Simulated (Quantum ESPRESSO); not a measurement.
# Bands by layer and vacuum level of the (110) face of bcc Mo (4-atom slab), part 2 of 5

How far below the vacuum do the levels of the (110) face of bcc Mo (4-atom slab) lie, and where along the normal do they sit?

Quantum ESPRESSO 7.5; DFT, PBEsol, plane waves, ultrasoft GBRV pseudopotentials, scalar-relativistic.

So far: The starting structure; Relaxation.

## (3) Self-consistent run

The self-consistent run comes first.

scf.in

```
&control
  calculation = 'scf'
  prefix = 'pes'
  outdir = './tmp'
  pseudo_dir = './pp'
  tprnfor = .true.
/
&system
  ibrav = 0
  nat = 4
  ntyp = 1
  ecutwfc = 40.0
  ecutrho = 200.0
  occupations = 'smearing'
  nbnd = 36
  smearing = 'fd'
  degauss = 0.00367
/
&electrons
  conv_thr = 2.4e-08
  mixing_beta = 0.3
  electron_maxstep = 120
  mixing_mode = 'local-TF'
/
ATOMIC_SPECIES
Mo 95.9500 mo_pbesol_v1.uspp.F.UPF
CELL_PARAMETERS angstrom
 3.146999920 0.000000000 0.000000000
 1.573499960 2.225265680 0.000000000
 0.000000000 0.000000000 20.675795800
ATOMIC_POSITIONS crystal
Mo 0.000000000 0.000000000 0.655462350
Mo 0.500000000 0.000000000 0.553813290
Mo 0.000000000 0.000000000 0.446186710
Mo 0.500000000 0.000000000 0.344537650
K_POINTS automatic
16 16 1 0 0 0
```

Run with:

```console
OMP_NUM_THREADS=1 mpirun -n 4 pw.x -nk 4 -in scf.in > scf.out
```

The program printed:

```text
[banner, memory and clock lines left out]
Program PWSCF v.7.5 starts

          URL

     Message from routine setup:
     using ibrav=0 with symmetry is DISCOURAGED, use correct ibrav instead

     G-vector sticks info

     bravais-lattice index     =            0
     lattice parameter (alat)  =       5.9470  a.u.
     unit-cell volume          =     977.0965 (a.u.)^3
     number of atoms/cell      =            4
     number of atomic types    =            1
     number of electrons       =        56.00
     number of Kohn-Sham states=           36
     kinetic-energy cutoff     =      40.0000  Ry
     charge density cutoff     =     200.0000  Ry
     scf convergence threshold =      2.4E-08
     mixing beta               =       0.3000
     number of iterations used =            8  local-TF  mixing
     Exchange-correlation= SLA  PW   PSX  PSC
                           (   1   4  10   8   0   0   0)

     celldm(1)=   5.946968  celldm(2)=   0.000000  celldm(3)=   0.000000
     celldm(4)=   0.000000  celldm(5)=   0.000000  celldm(6)=   0.000000

     crystal axes: (cart. coord. in units of alat)
               a(1) = (   1.000000   0.000000   0.000000 )
               a(2) = (   0.500000   0.707107   0.000000 )
               a(3) = (   0.000000   0.000000   6.570002 )

     reciprocal axes: (cart. coord. in units 2 pi/alat)
               b(1) = (  1.000000 -0.707107  0.000000 )
               b(2) = (  0.000000  1.414213  0.000000 )
               b(3) = (  0.000000  0.000000  0.152207 )

     PseudoPot. # 1 for Mo read from file:
     ./pp/mo_pbesol_v1.uspp.F.UPF
     Pseudo is Ultrasoft + core correction, Zval = 14.0
     Generated by new atomic code, or converted to UPF format
     Using radial grid of  889 points,  6 beta functions with:
                l(1) =   0
                l(2) =   0
                l(3) =   1
                l(4) =   1
                l(5) =   2
                l(6) =   2
     Q(r) pseudized with  6 coefficients,  rinner =    1.000   1.000   1.000
                                                       1.000   1.000

     atomic species   valence    mass     pseudopotential
     Mo               14.00    95.95000     Mo( 1.00)

      8 Sym. Ops., with inversion, found ( 4 have fractional translation)

   Cartesian axes

     site n.     atom                  positions (alat units)
         1        Mo     tau(   1) = (   0.0000000   0.0000000   4.3063890  )
         2        Mo     tau(   2) = (   0.5000000   0.0000000   3.6385544  )
         3        Mo     tau(   3) = (   0.0000000   0.0000000   2.9314476  )
         4        Mo     tau(   4) = (   0.5000000   0.0000000   2.2636131  )

     number of k points=    73  Fermi-Dirac smearing, width (Ry)=  0.0037
                       cart. coord. in units 2pi/alat
        k(    1) = (   0.0000000   0.0000000   0.0000000), wk =   0.0078125
        k(    2) = (   0.0000000   0.0883883   0.0000000), wk =   0.0156250
        k(    3) = (   0.0000000   0.1767766   0.0000000), wk =   0.0156250
        k(    4) = (   0.0000000   0.2651650   0.0000000), wk =   0.0156250
        k(    5) = (   0.0000000   0.3535533   0.0000000), wk =   0.0156250
        k(    6) = (   0.0000000   0.4419416   0.0000000), wk =   0.0156250
        k(    7) = (   0.0000000   0.5303299   0.0000000), wk =   0.0156250
        k(    8) = (   0.0000000   0.6187182   0.0000000), wk =   0.0156250
        k(    9) = (   0.0000000  -0.7071066   0.0000000), wk =   0.0078125
        k(   10) = (   0.0625000  -0.0441942   0.0000000), wk =   0.0312500
        k(   11) = (   0.0625000   0.1325825   0.0000000), wk =   0.0312500
        k(   12) = (   0.0625000   0.2209708   0.0000000), wk =   0.0312500
        k(   13) = (   0.0625000   0.3093591   0.0000000), wk =   0.0312500
        k(   14) = (   0.0625000   0.3977474   0.0000000), wk =   0.0312500
        k(   15) = (   0.0625000   0.4861358   0.0000000), wk =   0.0312500
        k(   16) = (   0.0625000   0.5745241   0.0000000), wk =   0.0312500
[...]
k(   66) = (   0.4375000  -0.9280774   0.0000000), wk =   0.0312500
        k(   67) = (   0.4375000  -0.8396890   0.0000000), wk =   0.0312500
        k(   68) = (   0.4375000  -0.7513007   0.0000000), wk =   0.0312500
        k(   69) = (  -0.5000000   0.3535533   0.0000000), wk =   0.0156250
        k(   70) = (  -0.5000000   0.4419416   0.0000000), wk =   0.0312500
        k(   71) = (  -0.5000000   0.5303299   0.0000000), wk =   0.0312500
        k(   72) = (  -0.5000000   0.6187182   0.0000000), wk =   0.0312500
        k(   73) = (  -0.5000000   0.7071066   0.0000000), wk =   0.0156250

     Dense  grid:    46745 G-vectors     FFT dimensions: (  30,  24, 180)

     Smooth grid:    33363 G-vectors     FFT dimensions: (  24,  24, 160)

     Initial potential from superposition of free atoms

     starting charge      55.9961, renormalised to      56.0000

     negative rho (up, down):  2.668E-03 0.000E+00
     Starting wfcs are   52 randomized atomic wfcs

     per-process dynamical memory:    84.5 Mb

     Self-consistent Calculation

     iteration #  1     ecut=    40.00 Ry     beta= 0.30
     Davidson diagonalization with overlap
     ethr =  1.00E-02,  avg # of iterations =  2.0

     negative rho (up, down):  9.690E-04 0.000E+00

     total energy              =    -557.26351351 Ry
     estimated scf accuracy    <       1.76814023 Ry

     iteration #  2     ecut=    40.00 Ry     beta= 0.30
     Davidson diagonalization with overlap
     ethr =  3.16E-03,  avg # of iterations =  1.0

     negative rho (up, down):  1.988E-04 0.000E+00

     total energy              =    -557.14068854 Ry
     estimated scf accuracy    <       0.94041636 Ry

     iteration #  3     ecut=    40.00 Ry     beta= 0.30
     Davidson diagonalization with overlap
     ethr =  1.68E-03,  avg # of iterations =  1.4

     negative rho (up, down):  1.510E-04 0.000E+00

     total energy              =    -557.15550770 Ry
     estimated scf accuracy    <       0.12638703 Ry

     iteration #  4     ecut=    40.00 Ry     beta= 0.30
     Davidson diagonalization with overlap
     ethr =  2.26E-04,  avg # of iterations =  2.9

     negative rho (up, down):  1.899E-04 0.000E+00

     total energy              =    -557.16301444 Ry
     estimated scf accuracy    <       0.03988886 Ry

     iteration #  5     ecut=    40.00 Ry     beta= 0.30
     Davidson diagonalization with overlap
     ethr =  7.12E-05,  avg # of iterations =  3.6

     negative rho (up, down):  1.938E-04 0.000E+00

     total energy              =    -557.16062478 Ry
[...]
-28.2161 -28.0179 -28.0149 -27.9383 -27.8638 -27.8194 -27.7619 -27.7582
    -0.1030   1.1161   1.4704   1.8390   3.3295   3.8964   4.8492   5.1095
     5.3184   5.3299   5.3346   5.3548   6.4722   6.6522   7.0690   7.2958
     7.6117   8.0208   8.0646   8.4692

          k = 0.0000 0.1768 0.0000 (  4131 PWs)   bands (ev):

   -54.6053 -54.4945 -54.2692 -54.2507 -29.2304 -28.8658 -28.4587 -28.2993
   -28.2724 -28.1358 -28.1228 -27.9684 -27.9171 -27.8903 -27.8711 -27.8597
     0.3804   1.5494   1.8644   2.2798   3.8389   4.3643   4.8066   4.9158
     5.1630   5.4624   5.4860   5.6727   5.7934   6.1125   6.4989   6.6992
     7.0135   7.4521   7.6327   8.6532

          k = 0.0000 0.2652 0.0000 (  4125 PWs)   bands (ev):

   -54.5627 -54.4564 -54.2348 -54.2182 -29.1658 -28.8334 -28.5460 -28.4508
   -28.3558 -28.3095 -28.1990 -28.1102 -28.0600 -27.9960 -27.9477 -27.9070
     1.0565   2.0662   2.3639   2.8379   4.0774   4.5664   4.7073   4.7822
     4.7977   5.0294   5.6557   5.7323   6.1514   6.2081   6.2532   6.5958
     6.6674   6.9755   7.4069   8.7933

          k = 0.0000 0.3536 0.0000 (  4128 PWs)   bands (ev):

[...]
7.1684   7.5232   7.6343   8.6336

          k = 0.0000 0.4419 0.0000 (  4146 PWs)   bands (ev):

[...]
7.8199   8.0137   8.7964   8.8933

          k = 0.0000 0.5303 0.0000 (  4168 PWs)   bands (ev):

[...]
8.8478   9.0844   9.8951   9.9156

          k = 0.0000 0.6187 0.0000 (  4176 PWs)   bands (ev):

[...]
9.8391  10.0174  10.4464  10.9108

          k = 0.0000-0.7071 0.0000 (  4178 PWs)   bands (ev):

[...]
9.8914  10.5818  10.8624  11.3359

          k = 0.0625-0.0442 0.0000 (  4138 PWs)   bands (ev):

[...]
7.9281   8.1285   8.2715   8.3730

          k = 0.0625 0.1326 0.0000 (  4142 PWs)   bands (ev):

[...]
7.3506   7.7622   7.9251   8.4907

          k = 0.0625 0.2210 0.0000 (  4143 PWs)   bands (ev):

[...]
7.0194   7.2308   7.5593   8.7170

          k = 0.0625 0.3094 0.0000 (  4131 PWs)   bands (ev):

[...]
7.1347   7.3382   7.5018   8.7697

          k = 0.0625 0.3977 0.0000 (  4143 PWs)   bands (ev):

[...]
7.7440   7.9241   8.4527   8.8524

          k = 0.0625 0.4861 0.0000 (  4167 PWs)   bands (ev):

[...]
8.5765   8.8461   9.3989   9.6147

          k = 0.0625 0.5745 0.0000 (  4179 PWs)   bands (ev):

[...]
9.4343   9.7711  10.0989  10.1233

          k = 0.0625-0.7513 0.0000 (  4186 PWs)   bands (ev):

[...]
k = 0.1250-0.0884 0.0000 (  4161 PWs)   bands (ev):

[...]
k = 0.1250 0.0000 0.0000 (  4144 PWs)   bands (ev):

[...]
k = 0.1250 0.1768 0.0000 (  4157 PWs)   bands (ev):

[...]
k = 0.1250-0.7955 0.0000 (  4206 PWs)   bands (ev):

[...]
k = 0.1250-0.7071 0.0000 (  4210 PWs)   bands (ev):

[...]
k = 0.1875-0.1326 0.0000 (  4168 PWs)   bands (ev):

[...]
k = 0.1875-0.0442 0.0000 (  4153 PWs)   bands (ev):

[...]
k = 0.1875-0.8397 0.0000 (  4200 PWs)   bands (ev):

[...]
k = 0.1875-0.7513 0.0000 (  4206 PWs)   bands (ev):

[...]
k = 0.2500-0.1768 0.0000 (  4181 PWs)   bands (ev):

[...]
k = 0.2500-0.0884 0.0000 (  4169 PWs)   bands (ev):

[...]
k = 0.2500 0.0000 0.0000 (  4172 PWs)   bands (ev):

[...]
k = 0.2500 0.2652 0.0000 (  4172 PWs)   bands (ev):

[...]
k = 0.2500 0.3536 0.0000 (  4149 PWs)   bands (ev):

[...]
k = 0.2500 0.4419 0.0000 (  4162 PWs)   bands (ev):

[...]
k = 0.2500-0.8839 0.0000 (  4193 PWs)   bands (ev):

[...]
k = 0.2500-0.7955 0.0000 (  4187 PWs)   bands (ev):

[...]
k = 0.2500-0.7071 0.0000 (  4202 PWs)   bands (ev):

[...]
k = 0.3125-0.2210 0.0000 (  4193 PWs)   bands (ev):

[...]
k = 0.3125 0.3094 0.0000 (  4185 PWs)   bands (ev):

[...]
k = 0.3125 0.3977 0.0000 (  4188 PWs)   bands (ev):

[...]
k = 0.3750 0.0000 0.0000 (  4180 PWs)   bands (ev):

[...]
k = 0.3750 0.3536 0.0000 (  4188 PWs)   bands (ev):

[...]
k = 0.4375-0.3094 0.0000 (  4190 PWs)   bands (ev):

[...]
k = 0.4375-0.2210 0.0000 (  4205 PWs)   bands (ev):

[...]
k = 0.4375-0.1326 0.0000 (  4188 PWs)   bands (ev):

[...]
k = 0.4375-0.0442 0.0000 (  4190 PWs)   bands (ev):

[...]
k = 0.4375-1.0165 0.0000 (  4179 PWs)   bands (ev):

[...]
k = 0.4375-0.9281 0.0000 (  4185 PWs)   bands (ev):

[...]
8.7237   8.7501   9.8593   9.9478

          k = 0.4375-0.8397 0.0000 (  4177 PWs)   bands (ev):

[...]
8.7849   8.9221   9.5168   9.5494

          k = 0.4375-0.7513 0.0000 (  4192 PWs)   bands (ev):

[...]
8.7669   8.9995   9.0513   9.1393

          k =-0.5000 0.3536 0.0000 (  4184 PWs)   bands (ev):

[...]
9.2054   9.2054   9.2790   9.2790

          k =-0.5000 0.4419 0.0000 (  4180 PWs)   bands (ev):

[...]
8.5678   8.9533   9.4794   9.6998

          k =-0.5000 0.5303 0.0000 (  4192 PWs)   bands (ev):

[...]
8.7327   8.7689   9.3626   9.3714

          k =-0.5000 0.6187 0.0000 (  4182 PWs)   bands (ev):

   -54.4183 -54.3982 -54.1978 -54.1978 -29.1408 -29.1173 -28.8412 -28.7853
   -28.5520 -28.4949 -28.3702 -28.2938 -28.1632 -28.1419 -27.9901 -27.9794
     2.3515   2.5572   3.2641   3.2667   3.4285   3.5497   4.4352   4.6070
     4.7737   5.0870   5.6711   5.9845   6.3046   7.0449   7.9925   8.3064
     8.6540   8.9179   9.0526   9.0577

          k =-0.5000 0.7071 0.0000 (  4186 PWs)   bands (ev):

   -54.4193 -54.3976 -54.1977 -54.1976 -29.0881 -29.0620 -28.8071 -28.6822
   -28.6549 -28.5444 -28.2879 -28.2776 -28.2615 -28.1884 -28.0314 -28.0016
     2.6249   2.8976   3.3913   3.4308   3.5708   3.6366   3.9864   4.6698
     5.0650   5.2354   5.4473   5.5042   5.7606   7.0284   7.5720   8.3964
     8.5029   8.9537   8.9624   9.0016

     the Fermi energy is     6.6095 ev

!    total energy              =    -557.15840583 Ry
     estimated scf accuracy    <       0.00000001 Ry
     smearing contrib. (-TS)   =      -0.00221457 Ry
     internal energy E=F+TS    =    -557.15619126 Ry

     The total energy is F=E-TS. E is the sum of the following terms:
     one-electron contribution =   -3656.03615719 Ry
     hartree contribution      =    1832.67489373 Ry
     xc contribution           =     -76.74294663 Ry
     ewald contribution        =    1342.94801884 Ry

     convergence has been achieved in  17 iterations

     negative rho (up, down):  2.928E-03 0.000E+00

     Forces acting on atoms (cartesian axes, Ry/au):

     atom    1 type  1   force =     0.00000000    0.00000000    0.00069939
     atom    2 type  1   force =     0.00000000    0.00000000   -0.00292404
     atom    3 type  1   force =     0.00000000   -0.00000000    0.00292404
     atom    4 type  1   force =     0.00000000    0.00000000   -0.00069939

     Total force =     0.004252     Total SCF correction =     0.000334

     XML data file, charge density, pseudopotentials, collected wavefunctions

                                        0.00s GPU  (    1229 calls)
```

It took 3.3 min on 4 MPI ranks of Intel Xeon at 2.50GHz (Skylake/Cascade Lake), shared host; 12 min of CPU time.

Numbers from this step:

```yaml
free_energy: -7580.5263 eV
fermi_energy: 6.610 eV
```

## (4) Planar potential and vacuum level

pp.x writes the bare plus Hartree potential and average.x takes its planar mean, whose flat part in the vacuum is the vacuum level.

pp.in

```
&inputpp
  prefix = 'pes'
  outdir = './tmp'
  filplot = 'v.dat'
  plot_num = 11
/
```

average.in

```
1
v.dat
1.0
400
3
3.779
```

Run with:

```console
OMP_NUM_THREADS=1 pp.x -in pp.in > pp.out
OMP_NUM_THREADS=1 average.x < average.in > average.out
```

The program printed:

```text
[banner, memory and clock lines left out]
Program POST-PROC v.7.5 starts

          URL

     ./tmp/pes.save/

     IMPORTANT: XC functional enforced from input :
     Exchange-correlation= PBESOL
                           (   1   4  10   8   0   0   0)
     Any further DFT definition will be discarded
     Please, verify this is what you really want

     G-vector sticks info

     negative rho (up, down):  2.928E-03 0.000E+00

     Calling punch_plot, plot_num =  11
     Writing data to file  v.dat
     Message from routine chdens:
     namelist plot not found or invalid, exiting
```

Elapsed: 5 s, on 1 MPI rank.

This step gave:

| Property | Result |
| --- | --- |
| work function, upper face | 4.703 eV |
| work function, lower face | 4.703 eV |

From the Fermi level. Table of planar mean, electrostatic potential by z:

| z (Å) | planar mean, electrostatic potential (eV) |
| --- | --- |
| 0.0 | 4.70 |
| 0.5 | 4.70 |
| 1.0 | 4.70 |
| 1.5 | 4.70 |
| 2.0 | 4.70 |
| 2.5 | 4.70 |
| 3.0 | 4.70 |
| 3.5 | 4.69 |
| 4.0 | 4.66 |
| 4.5 | 4.57 |
| 5.0 | 4.27 |
| 5.5 | 3.32 |
| 6.0 | 0.339 |
| 6.5 | -10.9 |
| 7.0 | -32.7 |
| 7.5 | -22.8 |
| 8.0 | -4.37 |
| 8.5 | -7.77 |
| 9.0 | -30.0 |
| 9.5 | -27.9 |
| 10.0 | -6.14 |
| 10.5 | -3.06 |
| 11.0 | -19.3 |
| 11.5 | -34.4 |
| 12.0 | -14.6 |
| 12.5 | -3.30 |
| 13.0 | -14.2 |
| 13.5 | -33.9 |
| 14.0 | -19.1 |
| 14.5 | -1.88 |
| 15.0 | 2.63 |
| 15.5 | 4.06 |
| 16.0 | 4.50 |
| 16.5 | 4.64 |
| 17.0 | 4.68 |
| 17.5 | 4.70 |
| 18.0 | 4.70 |
| 18.5 | 4.70 |
| 19.0 | 4.70 |
| 19.5 | 4.70 |
| 20.0 | 4.70 |
| 20.5 | 4.70 |

(Part 2 of 5 ends here.)

[Logs are printed without paths, hosts, clocks, repeated set-up lines and the standing remarks that a program may print on its own settings, such as how far it seeks lower states.]

[Hosts, paths, dates, database ids (printed as entryN), source tags and the programs' standing remarks are cut or masked in the printed files.]

[Maps of the electrostatic potential energy from the unnamed code leave out the sawtooth potential of an applied field or a dipole correction, so their vacuum need not be flat; work functions include it.]
